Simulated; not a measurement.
# Stack of honeycomb AlN under 2H-WSSe, upper layer turned by 180° in a perpendicular field

Wanted: the out-of-plane response of the stack of honeycomb AlN under 2H-WSSe, upper layer turned by 180°. A positive field points along +c.

Method: plane-wave DFT, PBE-D3(BJ), built-in PAW.

## 1. The starting structure

The cell holds 5 atoms: 1 N, 1 Al, 1 Se, 1 W and 1 S. Cell: a = 3.190 Å, b = 3.190 Å, c = 44.555 Å, α = 90.0°, β = 90.0°, γ = 120.0°. Regions: layer 1: honeycomb AlN, 2 atoms (1 N and 1 Al); layer 2: 2H-WSSe, 3 atoms (1 Se, 1 W and 1 S). Vacuum lies along c.

## 2. Relaxing the slab

The starting cell is a guess, so the in-plane lattice and the atoms are relaxed first, with the slab cut off from its images along the normal.

File input.yaml:

```yaml
crystal:
  lattice:
    - [3.19, 0.0, 0.0]
    - [-1.595, 2.7626210381, 0.0]
    - [0.0, 0.0, 44.5548128075]
  atoms:
    - { symbol: "N", position: [0.6666666667, 0.3333333333, 0.4241965976] }
    - { symbol: Al, position: [0.3333333333, 0.6666666667, 0.4241965976] }
    - { symbol: Se, position: [0.0, 0.0, 0.4948960305] }
    - { symbol: W, position: [0.3333333333, 0.6666666667, 0.537780734] }
    - { symbol: S, position: [0.0, 0.0, 0.5758034024] }
  periodic: [true, true, false]
kpoints:
  mp_grid: { grid: [12, 12, 1] }
hamiltonian:
  xc: pbe
  dispersion: d3bj
scf:
  occupations: { method: fermi_dirac, width: 0.05 }
  convergence: { dr2_threshold: 1.0e-09 }
relax:
  f_tol: 0.004
  max_steps: 90
  cell: {}
output:
  write_potential: true
  write_density: true
  volumetric_format: npy
```

Started as:

```
$ dft run input.yaml --threads 2 --pin off --max-ram 4096MiB --backend cpu --events-out ev --progress --plain --runs-dir out
```

Numbers of over 12 decimals in the logs are rounded to 6 here.

Log:

```text
Warning: relax.cell: scf.convergence.dr2_threshold = 1e-9 eV is looser than the 1.7811104191e-10 eV advised for a relaxation that steers and ends on the stress (1e-10 eV for each atom of the cell: 5, times the square of relax.cell.stress_2d_tol = 0.05 N/m over 16.8 Å (the atoms' height at the walk's start and 5 Å past either face), 2.984e-2 GPa, over a crystal's default 0.05). What an SCF threshold leaves in a stress goes as its square root, and in the free energy as the threshold itself, and one threshold admits the most on a small cell: [figures from the program's tests cut] Set scf.convergence.dr2_threshold to 1.7811104191e-10 eV or tighter. [rest of the remark cut]
Engine: dft, x86_64-unknown-linux-gnu
Pseudopotentials: kind: paw
Pseudopotential: N, paw, valence charge 5, recommended cutoff 420 eV (normal), N.paw
Pseudopotential: Al, paw, valence charge 3, recommended cutoff 420 eV (normal), Al.paw
Pseudopotential: Se, paw, valence charge 16, recommended cutoff 420 eV (normal), Se.paw
Pseudopotential: W, paw, valence charge 14, recommended cutoff 420 eV (normal), W.paw
Pseudopotential: S, paw, valence charge 6, recommended cutoff 420 eV (normal), S.paw
Functional definition: PBE
  parameter kappa = 0.804
  parameter beta = 0.066725
  exchange = pbe_x(kappa = kappa, mu = beta*pi^2/3)
  correlation = pbe_c(beta = beta)
Crystal: 5 atoms, lattice volume = 392.651 Å³
Basis set: ecut = 420 eV, 7769 PW (Γ), exchange–correlation on 48×48×600 points (8 copies of the dense FFT grid, shifted against one another)
Bands: 27, of which v1, the nominal top of the filled ones, is band 22 counted from 1 (21 counted from 0)
Symmetry: 6 space group operations
Space group: P3m1 (ITA 156), of the structure as read, at distance tolerance 7.3e-5 Å
k-points: 19 of 144 (time reversal used)
Non-local potential: N, projectors of the file, l = 0: 2, l = 1: 2, l = 2: 1
Non-local potential: Al, projectors of the file, l = 0: 2, l = 1: 2, l = 2: 1
Non-local potential: Se, projectors of the file, l = 0: 2, l = 1: 2, l = 2: 3, l = 3: 1
Non-local potential: W, projectors of the file, l = 0: 3, l = 1: 2, l = 2: 2, l = 3: 1
Non-local potential: S, projectors of the file, l = 0: 2, l = 1: 2, l = 2: 2
PAW form: soft (Blöchl's): semilocal exchange-correlation on the pseudo side does not see the compensation charge
PAW one-centre angular grid: N, 110 points (default); XC on 64 Gauss nodes
PAW one-centre angular grid: Al, 110 points (default); XC on 64 Gauss nodes
PAW one-centre angular grid: Se, 590 points (default); XC on 64 Gauss nodes
PAW one-centre angular grid: W, 590 points (default); XC on 64 Gauss nodes
PAW one-centre angular grid: S, 110 points (default); XC on 64 Gauss nodes
Initial density: superposition of atomic densities (neutral atoms: chi_scale 0, normalization atom), corrected by the library's trained network
Initial wavefunctions: pseudopotential atomic-orbital guess
Functional: x = pbe(κ = 0.804, μ = 0.219515), c = pbe(β = 0.066725)
SCF iter   1: F=—  HF=-17682.153041 eV  |F-HF|=—  |Δ(HF+E_count)|=         —  Δρ=2.18e-3  dr2=3.62e-2  ethr=1.77e-3  ⟨swp⟩=14.7  Hψ=3846  notcnv=0
preconditioner: auto → Resta (q_TF=auto, 1.894 Å⁻¹)  ε∞=2.3  [insulator: Δε(μ)=1.218 eV  Ē_g=8.361 eV  σ=0.050 eV  W_gap=1.00  n_scr=26 (ndim 8)  ℏωp=9.6 eV  f_vac=0.758  D(μ)=0.00/eV (n_scr^D=0)  ε∞_Penn≈2.3  vacuum switching on, ρ_ref=5.1e-3 e/Å³]
SCF iter   2: F=—  HF=-17682.163481 eV  |F-HF|=—  |Δ(HF+E_count)|=   1.04e-2  Δρ=1.88e-3  dr2=1.09e-1  ethr=8.22e-5  ⟨swp⟩=3.7  Hψ=1310  notcnv=0  defer=8
SCF iter   3: F=—  HF=-17682.158648 eV  |F-HF|=—  |Δ(HF+E_count)|=   4.83e-3  Δρ=1.09e-3  dr2=2.60e-2  ethr=8.22e-5  ⟨swp⟩=3.0  Hψ=804  notcnv=0  defer=8
SCF iter   4: F=—  HF=-17682.159003 eV  |F-HF|=—  |Δ(HF+E_count)|=   3.55e-4  Δρ=6.28e-4  dr2=4.40e-3  ethr=5.91e-5  ⟨swp⟩=2.1  Hψ=777  notcnv=0  defer=8
SCF iter   5: F=—  HF=-17682.158981 eV  |F-HF|=—  |Δ(HF+E_count)|=   2.22e-5  Δρ=2.02e-4  dr2=1.12e-4  ethr=9.99e-6  ⟨swp⟩=2.8  Hψ=798  notcnv=0  defer=8
SCF iter   6: F=—  HF=-17682.159092 eV  |F-HF|=—  |Δ(HF+E_count)|=   1.11e-4  Δρ=6.08e-5  dr2=1.12e-5  ethr=2.54e-7  ⟨swp⟩=3.1  Hψ=1088  notcnv=0  defer=8
SCF iter   7: F=—  HF=-17682.159009 eV  |F-HF|=—  |Δ(HF+E_count)|=   8.37e-5  Δρ=1.68e-5  dr2=1.22e-6  ethr=2.53e-8  ⟨swp⟩=3.1  Hψ=1037  notcnv=0  defer=8
SCF iter   8: F=—  HF=-17682.158883 eV  |F-HF|=—  |Δ(HF+E_count)|=   1.25e-4  Δρ=8.48e-6  dr2=3.11e-7  ethr=2.77e-9  ⟨swp⟩=3.3  Hψ=1052  notcnv=0  defer=8
SCF iter   9: F=—  HF=-17682.158883 eV  |F-HF|=—  |Δ(HF+E_count)|=   1.14e-7  Δρ=2.58e-6  dr2=2.36e-8  ethr=7.07e-10  ⟨swp⟩=2.6  Hψ=868  notcnv=0  defer=8
SCF iter  10: F=—  HF=-17682.158883 eV  |F-HF|=—  |Δ(HF+E_count)|=   3.66e-8  Δρ=7.63e-7  dr2=1.88e-9  ethr=5.36e-11  ⟨swp⟩=3.3  Hψ=944  notcnv=0  defer=8
SCF iter  11: F=-17682.158883 eV  HF=-17682.158883 eV  |F-HF|=8.15e-10  |Δ(HF+E_count)|=   3.80e-9  Δρ=1.34e-7  dr2=6.08e-11  ethr=2.27e-12  ⟨swp⟩=12.4  Hψ=4098  notcnv=0
SCF 1 converged in 11 iterations: F = -17682.158883 eV  dr2 = 6.08e-11
  greatest PAW one-centre occupation: 1.000 electrons in one spin orbital (limit 2), on the Se atom at site 2 (counted from 0), in its partial waves of l = 2
relax step   1: F+E_penalty+E_count = -17682.15888337 eV  Δ(F+E_penalty+E_count) = +0.000e0 eV  max|allowed force component| = 2.484e0 eV/Å  Δτ_max = 0.0000 Å  P = -7.431 N/m  Ω = 392.651 Å³  fix = [c, alpha, beta]  reactions: c -0.000 N/m  (11 SCF iters, accepted)
Crystal: 5 atoms, lattice volume = 389.750 Å³
Basis set: ecut = 420 eV, 7637 PW (Γ), exchange–correlation on 48×48×600 points (8 copies of the dense FFT grid, shifted against one another)
Initial density: handed on by an earlier stage of this run
Initial wavefunctions: those handed on with the density
iter 1 solved again at ethr=5.57e-4 eV; its pass at ethr=3.10e-3 eV (dr2=2.45e-1 eV) is discarded
SCF iter   1: F=—  HF=-17682.600705 eV  |F-HF|=—  |Δ(HF+E_count)|=         —  Δρ=5.89e-3  dr2=2.48e-1  ethr=5.57e-4  ⟨swp⟩=1.9  Hψ=4044  notcnv=0
preconditioner: auto → Resta (q_TF=auto, 1.897 Å⁻¹)  ε∞=2.2  [insulator: Δε(μ)=1.813 eV  Ē_g=8.880 eV  σ=0.050 eV  W_gap=1.00  n_scr=26 (ndim 8)  ℏωp=9.6 eV  f_vac=0.763  D(μ)=0.00/eV (n_scr^D=0)  ε∞_Penn≈2.2  vacuum switching on, ρ_ref=5.7e-3 e/Å³]
SCF iter   2: F=—  HF=-17682.579563 eV  |F-HF|=—  |Δ(HF+E_count)|=   2.11e-2  Δρ=3.76e-3  dr2=1.63e-1  ethr=5.57e-4  ⟨swp⟩=3.6  Hψ=996  notcnv=0
SCF iter   3: F=—  HF=-17682.555112 eV  |F-HF|=—  |Δ(HF+E_count)|=   2.45e-2  Δρ=1.79e-3  dr2=1.07e-2  ethr=3.71e-4  ⟨swp⟩=3.1  Hψ=865  notcnv=0  defer=3
[...]
SCF iter  10: F=—  HF=-17682.571628 eV  |F-HF|=—  |Δ(HF+E_count)|=   1.29e-4  Δρ=2.85e-6  dr2=3.07e-8  ethr=1.48e-9  ⟨swp⟩=3.6  Hψ=1160  notcnv=0  defer=7
SCF iter  11: F=—  HF=-17682.571628 eV  |F-HF|=—  |Δ(HF+E_count)|=   2.85e-8  Δρ=8.67e-7  dr2=5.69e-9  ethr=6.98e-11  ⟨swp⟩=3.1  Hψ=1090  notcnv=0  defer=7
SCF iter  12: F=—  HF=-17682.571628 eV  |F-HF|=—  |Δ(HF+E_count)|=   3.91e-9  Δρ=3.38e-7  dr2=2.34e-9  ethr=1.29e-11  ⟨swp⟩=3.6  Hψ=1169  notcnv=0  defer=7
SCF iter  13: F=-17682.571628 eV  HF=-17682.571628 eV  |F-HF|=1.24e-10  |Δ(HF+E_count)|=  1.75e-10  Δρ=1.08e-7  dr2=1.62e-10  ethr=2.27e-12  ⟨swp⟩=12.3  Hψ=3906  notcnv=0
SCF 3 converged in 13 iterations: F = -17682.571628 eV  dr2 = 1.62e-10
relax step   3: F+E_penalty+E_count = -17682.57162845 eV  Δ(F+E_penalty+E_count) = -1.731e-2 eV  max|allowed force component| = 2.389e-1 eV/Å  Δτ_max = 0.1973 Å  P = -0.323 N/m  Ω = 387.978 Å³  energy of the carried Pulay correction = +8.801e-4 eV  fix = [c, alpha, beta]  reactions: c -0.000 N/m  (13 SCF iters, accepted)
[...]
relax step   4: F+E_penalty+E_count = -17682.58264933 eV  Δ(F+E_penalty+E_count) = -1.102e-2 eV  max|allowed force component| = 8.852e-2 eV/Å  Δτ_max = 0.0649 Å  P = -0.272 N/m  Ω = 387.955 Å³  energy of the carried Pulay correction = +8.845e-4 eV  fix = [c, alpha, beta]  reactions: c -0.000 N/m  (11 SCF iters, accepted)
[...]
relax step   5: F+E_penalty+E_count = -17682.58554257 eV  Δ(F+E_penalty+E_count) = -2.893e-3 eV  max|allowed force component| = 9.100e-2 eV/Å  Δτ_max = 0.0566 Å  P = -0.267 N/m  Ω = 387.577 Å³  energy of the carried Pulay correction = +9.561e-4 eV  fix = [c, alpha, beta]  reactions: c -0.000 N/m  (11 SCF iters, accepted)
[...]
relax step   6: F+E_penalty+E_count = -17682.58595737 eV  Δ(F+E_penalty+E_count) = -4.148e-4 eV  max|allowed force component| = 1.013e-2 eV/Å  Δτ_max = 0.0085 Å  P = +0.041 N/m  Ω = 387.157 Å³  energy of the carried Pulay correction = +1.036e-3 eV  fix = [c, alpha, beta]  reactions: c +0.000 N/m  (9 SCF iters, accepted)
[...]
relax step   7: F+E_penalty+E_count = -17682.58594432 eV  Δ(F+E_penalty+E_count) = +1.304e-5 eV  max|allowed force component| = 3.334e-3 eV/Å  Δτ_max = 0.0016 Å  P = -0.003 N/m  Ω = 387.272 Å³  energy of the carried Pulay correction = +1.014e-3 eV  fix = [c, alpha, beta]  reactions: c -0.000 N/m  (8 SCF iters, accepted)
Initial wavefunctions: pseudopotential atomic-orbital guess (no wavefunctions were taken with the density)
iter 1 solved again at ethr=1.92e-7 eV; its pass at ethr=3.10e-3 eV (dr2=8.44e-5 eV) is discarded
SCF iter   1: F=—  HF=-17682.585222 eV  |F-HF|=—  |Δ(HF+E_count)|=         —  Δρ=2.05e-5  dr2=2.25e-7  ethr=1.92e-7  ⟨swp⟩=6.3  Hψ=6394  notcnv=0
preconditioner: auto → Resta (q_TF=auto, 1.899 Å⁻¹)  ε∞=2.2  [insulator: Δε(μ)=1.686 eV  Ē_g=8.887 eV  σ=0.050 eV  W_gap=1.00  n_scr=26 (ndim 8)  ℏωp=9.6 eV  f_vac=0.764  D(μ)=0.00/eV (n_scr^D=0)  ε∞_Penn≈2.2  vacuum switching on, ρ_ref=5.7e-3 e/Å³]
SCF iter   2: F=—  HF=-17682.584975 eV  |F-HF|=—  |Δ(HF+E_count)|=   2.47e-4  Δρ=1.04e-5  dr2=7.00e-8  ethr=5.10e-10  ⟨swp⟩=4.9  Hψ=1620  notcnv=0
SCF iter   3: F=—  HF=-17682.584975 eV  |F-HF|=—  |Δ(HF+E_count)|=   1.91e-7  Δρ=3.86e-6  dr2=8.26e-8  ethr=1.59e-10  ⟨swp⟩=2.9  Hψ=884  notcnv=0
SCF iter   4: F=—  HF=-17682.584975 eV  |F-HF|=—  |Δ(HF+E_count)|=   2.09e-8  Δρ=1.62e-6  dr2=9.69e-8  ethr=1.59e-10  ⟨swp⟩=2.6  Hψ=769  notcnv=0
SCF iter   5: F=—  HF=-17682.584975 eV  |F-HF|=—  |Δ(HF+E_count)|=   6.16e-9  Δρ=6.19e-7  dr2=1.15e-8  ethr=1.59e-10  ⟨swp⟩=1.7  Hψ=570  notcnv=0
SCF iter   6: F=-17682.584975 eV  HF=-17682.584975 eV  |F-HF|=2.80e-10  |Δ(HF+E_count)|=  9.46e-11  Δρ=3.19e-7  dr2=4.57e-10  ethr=2.27e-12  ⟨swp⟩=14.4  Hψ=5015  notcnv=0
SCF 8 converged in 6 iterations: F = -17682.584975 eV  dr2 = 4.57e-10
relax step   8: F+E_penalty+E_count = -17682.58497493 eV  Δ(F+E_penalty+E_count) = +9.694e-4 eV  max|allowed force component| = 3.358e-3 eV/Å  Δτ_max = 0.0000 Å  P = -0.021 N/m  Ω = 387.272 Å³  fix = [c, alpha, beta]  reactions: c -0.000 N/m  stress off target by 2.11e-2 N/m on what of the cell is left free  SCF on the basis re-selected at this cell (its energy is not comparable with the rows above)  (6 SCF iters)
basis re-selected at this cell: Δ(F+E_penalty+E_count) = +9.694e-4 eV, ΔP = -0.019 N/m vs the last step (what re-selecting the basis moved, of the pressure what is left beyond the Pulay correction that the steps carried, after the strain that the cell walked since its last selection, with what the two solves' SCF thresholds leave and, on support functions, any second-order correction that the steps lacked; it is no m [...]
WARN: The output density's exchange-correlation potential varies sharply where the density is thin. Do not read a vacuum level from v_tot or v_xc, or from such a field of the output density. On a cell that repeats whose density bears no net charge and no dipole along the vacuum's axis use v_es (v_loc + v_h of the components); under efield.dipole_correction with no amplitude use v_es + v_field, which holds any externa [...]
SCF converged after 6 iterations
Free energy (F): -17682.584975 eV
Harris-Foulkes:  -17682.584975 eV  (|F-HF|=2.80e-10)
Internal energy: -17682.584975 eV  (E = F + TS)
E sigma→0 (E₀):  -17682.584975 eV
Fermi energy:    -4.441651 eV
--- Per-component energies (eV) ---
  E_band       = -1224.533714
  E_kinetic    = 834.351833
  E_local      = -180573.109091  (includes V_loc(G=0)·N_el)
  E_nonlocal   = -510.711738
  E_hartree    = 89745.695189
  E_xc         = -569.899768
  E_vxc        = -532.067221  (∫ρ·V_xc dr)
  E_paw        = -11669.215162  (= ΣΔE_a)
  E_vpaw       = 65.610259  (= ΣTr[D̂ρ^β])
  E_aug_tail   = -0.000531  (compensation charges beyond the density's cutoff)
  E_ewald      = 85061.749829
  E_disp       = -1.445537  (pairwise vdW)
  E_smearing   = -0.000000  (= −TS)
  E_closure    = -0.000000  (closes the sum)
  Σ components = -17682.584975   (vs F -17682.584975, Δ=0.00e0)
--- Forces (eV/Å), atoms counted from 1 ---
  atom   1  N     -0.00000000     0.00000000    -0.00075334
  atom   2  Al     0.00000000    -0.00000000     0.00061932
  atom   3  Se    -0.00000000     0.00000000     0.00122151
  atom   4  W      0.00000000    -0.00000000    -0.00335796
  atom   5  S     -0.00000000    -0.00000000     0.00226935
  max |Σ_I F_I| component: 1.13e-6 eV/Å
--- 2D stress c σ (N/m, compression-positive) ---
       -0.021140       0.000000      -0.000000
        0.000000      -0.021140      -0.000000
       -0.000000      -0.000000      -0.000000
  P = ½ c Tr σ = -0.0211 N/m
--- Band table (eV; the first three rows and the last of 19) ---
  k-point 0: bands = [... 18 lower, -6.6036, -6.3785, -6.3785, -5.6284, -2.4321, -2.2194, -2.2194, -1.9910, ... 1 higher]
  k-point 1: bands = [... 18 lower, -6.6618, -6.5418, -6.3868, -5.6379, -2.6048, -2.3591, -2.2106, -2.0016, ... 1 higher]
  k-point 2: bands = [... 18 lower, -6.8461, -6.7822, -6.5224, -5.8165, -3.1858, -2.4708, -2.4187, -1.5184, ... 1 higher]
  k-point 18: bands = [... 18 lower, -8.7458, -7.8297, -5.9518, -5.2548, -3.2598, -2.3463, -1.5067, -0.7350, ... 1 higher]
  the weakly bound empty levels are not read free of the cell's end (no_gap_told)
--- Relaxed structure (7 steps of the walk, 7 accepted, 1 SCFs on fresh bases) ---
  F+E_penalty+E_count = -17682.58497493 eV   max|allowed force component| = 3.358e-3 eV/Å   (the final SCF, on the basis selected at the relaxed cell)
  cell:  # Å, volume = 387.2722 Å³
    - [3.168076, 0.0, 0]
    - [-1.584038, 2.743634, 0]
    - [0, 0, 44.5548128075]
  atoms:
    - { symbol: N, position: [0.666667, 0.333333, 0.425506] }
    - { symbol: Al, position: [0.333333, 0.666667, 0.425867] }
    - { symbol: Se, position: [-8.418780800208293e-17, 1.554312234387977e-17, 0.497482] }
    - { symbol: W, position: [0.333333, 0.666667, 0.536473] }
    - { symbol: S, position: [-9.64433597361148e-17, 1.5543122343879778e-17, 0.571545] }
```

Wall time 3.6 min (2 threads of Intel Xeon at 2.50GHz (Skylake/Cascade Lake), shared host); peak memory 0.73 GiB; 6.9 min of CPU time.

Step by step:

```
step  energy less that of the first step (eV)  largest force component (eV/Å)  volume (Å³)
   1                                   0.0000                          2.4841       392.65
   2                                  -0.3954                          1.0304       389.75
   3                                  -0.4127                          0.2389       387.98
   4                                  -0.4238                          0.0885       387.96
   5                                  -0.4267                          0.0910       387.58
   6                                  -0.4271                          0.0101       387.16
   7                                  -0.4271                          0.0033       387.27
  8*                                  -0.4261                          0.0034       387.27
```

Relaxation steps marked * repeat the geometry before them on a plane-wave basis chosen anew for their cell, so energy and pressure can jump there.

The run keeps the 6 symmetry operations that it works with, so distortions that break them were not tested.

```
cell as run  before  after  change
      a (Å)   3.190  3.168  -0.7 %
      b (Å)   3.190  3.168  -0.7 %
```

The atoms that moved most (Å, along periodic axes as changes of fractional coordinates times the final cell, across vacuum about the mean position):

```
atom     dx     dy      dz  length
  S5  0.000  0.000  -0.190   0.190
 Se3  0.000  0.000   0.115   0.115
 Al2  0.000  0.000   0.074   0.074
  N1  0.000  0.000   0.058   0.058
  W4  0.000  0.000  -0.058   0.058
```

Final coordinates:

```
N Al Se W S
1.0
     3.16808    0.00000    0.00000
    -1.58404    2.74363    0.00000
     0.00000    0.00000   44.55481
N Al Se W S
1 1 1 1 1
Cartesian
  1.5840 0.9145 18.9584
  0.0000 1.8291 18.9744
  0.0000 0.0000 22.1652
  0.0000 1.8291 23.9025
  0.0000 0.0000 25.4651
```

The lattice constant a goes from 3.190 to 3.168 Å.

[end of part 1 of 2]

[Logs are printed without paths, hosts, clocks, repeated set-up lines and the standing remarks that a program may print on its own settings, such as how far it seeks lower states.]

[Hosts, paths, dates, database ids (printed as entryN), source tags and the programs' standing remarks are cut or masked in the printed files.]

[Maps of the electrostatic potential energy from the program leave out the sawtooth potential of an applied field or a dipole correction, so their vacuum need not be flat; planar profiles and work functions include it.]
